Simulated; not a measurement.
# Bowing of the lattice constant c in wurtzite Ga₁₋ₓAlₓN and the composition error of Vegard's rule

A symmetric X-ray scan of a Ga₁₋ₓAlₓN layer gives the lattice constant c, and the aluminium content x is commonly read from it by a straight line between GaN and AlN. I want to know how far c departs from that line, and by how much the reading of x is then wrong. As a test I keep one computed cell, at x = x*, out of the fit and predict its c by hand.

| quantity | symbol | value | unit | origin |
| --- | --- | --- | --- | --- |
| lattice constant c at x = 0 | c_0 | 5.1838 | Å | computed [1] |
| lattice constant c at x = 1 | c_1 | 4.9782 | Å | computed [1] |
| composition of the withheld cell | x^* | 0.75 | – | imposed in the run |

[1] Computed: unnamed code, plane waves, PAW, r2SCAN, cells and atoms relaxed, 8 mixed sites a cell.

## From pairs of cations to a parabola

Vegard's rule lets every replacement of Ga by Al change c by the same amount, whatever the neighbours are:

cᵥ(x) = (1 − x) c₀ + x c₁

To let neighbours matter, I take c as an average over pairs of neighbouring cations. A Ga–Ga pair contributes c₀, an Al–Al pair c₁ and an unlike pair some length cₘ. I assume random occupation of the sites, so these pairs occur with probabilities (1 − x)², x² and 2x(1 − x):

c(x) = (1 − x)² c₀ + x² c₁ + 2x(1 − x) cₘ

With (1 − x)² = (1 − x) − x(1 − x) and x² = x − x(1 − x), this becomes

c(x) = (1 − x) c₀ + x c₁ − b x(1 − x), where b = c₀ + c₁ − 2cₘ

This is the lowest correction that vanishes at both ends. Holding b constant is the second approximation: an unlike pair contributes the same length in a Ga-rich crystal as in an Al-rich one. The second derivative of c(x) is 2b, so a negative b means a curve that lies above the chord.

## Fitting b

I write w = x(1 − x) and Δ for the chord less the computed value. The model says Δ = b w, a line through the origin, since the ends are fixed. I choose b to minimise

S(b) = Σ(Δ − b w)²

Setting the derivative to zero gives

dS/db = −2 Σ w(Δ − b w) = 0

b = Σ wΔ / Σ w²

The six fitted compositions and the two sums are these:

Lattice constant c, the chord between the ends, and Δ = chord less value, against w = x(1 − x) (computed: unnamed code, plane waves, PAW, r2SCAN, cells and atoms relaxed, 8 mixed sites a cell):

| x | c (Å) | chord | w | Δ (Å) | w² | w·Δ |
| --- | --- | --- | --- | --- | --- | --- |
| 0.125 | 5.1613 | 5.1581 | 0.1094 | −0.0032 | 0.01197 | −0.0003501 |
| 0.250 | 5.1376 | 5.1324 | 0.1875 | −0.0052 | 0.03516 | −0.0009750 |
| 0.375 | 5.1136 | 5.1067 | 0.2344 | −0.0069 | 0.05494 | −0.0016174 |
| 0.500 | 5.0899 | 5.0810 | 0.2500 | −0.0089 | 0.06250 | −0.0022250 |
| 0.625 | 5.0630 | 5.0553 | 0.2344 | −0.0077 | 0.05494 | −0.0018049 |
| 0.875 | 5.0086 | 5.0039 | 0.1094 | −0.0048 | 0.01197 | −0.0005251 |
| sum |  |  |  |  | 0.23148 | −0.0074975 |

b = (−0.0074975 Å) / 0.23148 = −0.0324 Å

The alloy's c therefore lies above the straight line, by about 0.008 Å at the middle.

The rows lie within about 0.001 Å of the fitted parabola, but not quite evenly. Compositions mirrored about x = 0.5 have the same w and should have the same Δ. Instead Δ is −0.0032 Å at x = 0.125 and −0.0048 Å at x = 0.875; the pair at 0.375 and 0.625 is skewed the same way. For the outer pair the arrangement of atoms cannot be the cause: with one minority cation among eight equivalent sites, the two cells are the same arrangement with Ga and Al exchanged. In these cells, then, b becomes somewhat more negative towards AlN, which a model of pairs alone cannot give. Each composition is a single periodic cell, which stands for a random alloy only roughly, and the skew stays below 0.002 Å, so I keep b constant.

## The withheld composition

Vegard's rule gives

cᵥ* = (1 − 0.75) × 5.1838 Å + 0.75 × 4.9782 Å = 5.0296 Å

With the bowing,

c* = 5.0296 Å − (−0.0324 Å) × 0.75 × (1 − 0.75) = 5.0357 Å

## What the straight rule does to x

If I read a relaxed alloy's c by Vegard's rule, I obtain an apparent composition

xᵥ = (c − c₀) / (c₁ − c₀)

Inserting the bowed c(x) gives the error

δx = xᵥ − x = −b x(1 − x) / (c₁ − c₀)

It is largest at the middle, where x(1 − x) = 1/4:

δx = −(−0.0324 Å) / [4 × (4.9782 Å − 5.1838 Å)] = −0.039

The sign is as it should be: c shrinks towards AlN, so a crystal with c above the chord looks poorer in aluminium than it is. An alloy with x = 0.5 would be read as about 0.46. At one quarter and three quarters the error is still about 0.03.

## Against the full calculation

| quantity | estimate | reference | unit | estimate less reference |
| --- | --- | --- | --- | --- |
| c at the withheld composition, Vegard's rule | 5.0296 | 5.0365 (a) | Å | −0.0069 |
| c at the withheld composition, with the bowing | 5.0357 | 5.0365 (a) | Å | −8.0×10⁻⁴ |

(a) Full calculation of the withheld cell, as in [1].

The reference is the withheld cell relaxed with the same functional and settings as the fitted ones. Vegard's rule falls 0.0069 Å short of it. With the bowing the shortfall is 8.0×10⁻⁴ Å, within the scatter of the fitted rows about the parabola, and I count that as agreement. It supports the interpolation in x; it does not test the absolute lattice constants, because both sides share the functional.

For a real layer, strain comes first. A film held to the in-plane spacing of GaN is stretched sideways and contracts along c. At x = 0.5 the relaxed in-plane spacing is about 1.3% smaller than that of GaN in these calculations. If c contracts by roughly half that fraction, which I take as a typical elastic response of these nitrides, it loses roughly 0.03 Å, several times the bowing and of opposite sign. It has to be removed before either formula is used. Nor may this b be carried over to the in-plane constant a, which bows the other way: in the same calculations it lies slightly below its own straight line.

## Which input limits the answer

For the absolute c*, the end points limit the accuracy. With b held fixed, their errors enter with weights 1/4 for GaN and 3/4 for AlN, and for r2SCAN in such a nitride I would allow roughly 0.01 Å. That is as large as the whole departure from Vegard's rule, and with a slope of about 0.2 Å across the series it would shift a composition reading by about 0.05. To read x from a measured c, I would therefore take measured end points and only b from the calculation, since an error common to all the cells largely drops out of b.

For the composition error, the limit is b itself, through the small cells and the assumption that it is constant. δx is proportional to b and inversely proportional to c₁ − c₀, so a doubt of 10% in b changes the error at the middle by only about 0.004. The straight rule's underestimate of x, close to 0.04 there, survives that doubt.

Wall times in the study that this comes from, which may hold more runs than are used here (cell relaxation and bands, r2SCAN, 16 atoms, k-mesh 5×5×5, cutoff 600 eV), on shared hosts:

| formula | hardware | wall time |
| --- | --- | --- |
| GaN | 4 threads of Arm Neoverse V1 | 1.8 min |
| AlGa7N8 | 4 threads of Arm Neoverse V2 | 2.2 min |
| AlGa3N4 | 4 threads of Arm Neoverse V1 | 3.4 min |
| Al3Ga5N8 | 4 threads of Arm Neoverse V2 | 3.4 min |
| AlGaN2 | 4 threads of Arm Neoverse V2 | 3.7 min |
| Al5Ga3N8 | 4 threads of Arm Neoverse V2 | 3 min |
| Al3GaN4 | 4 threads of Arm Neoverse V1 | 2.4 min |
| Al7GaN8 | 4 threads of Arm Neoverse V2 | 68 s |
| AlN | 4 threads of Arm Neoverse V1 | 51 s |
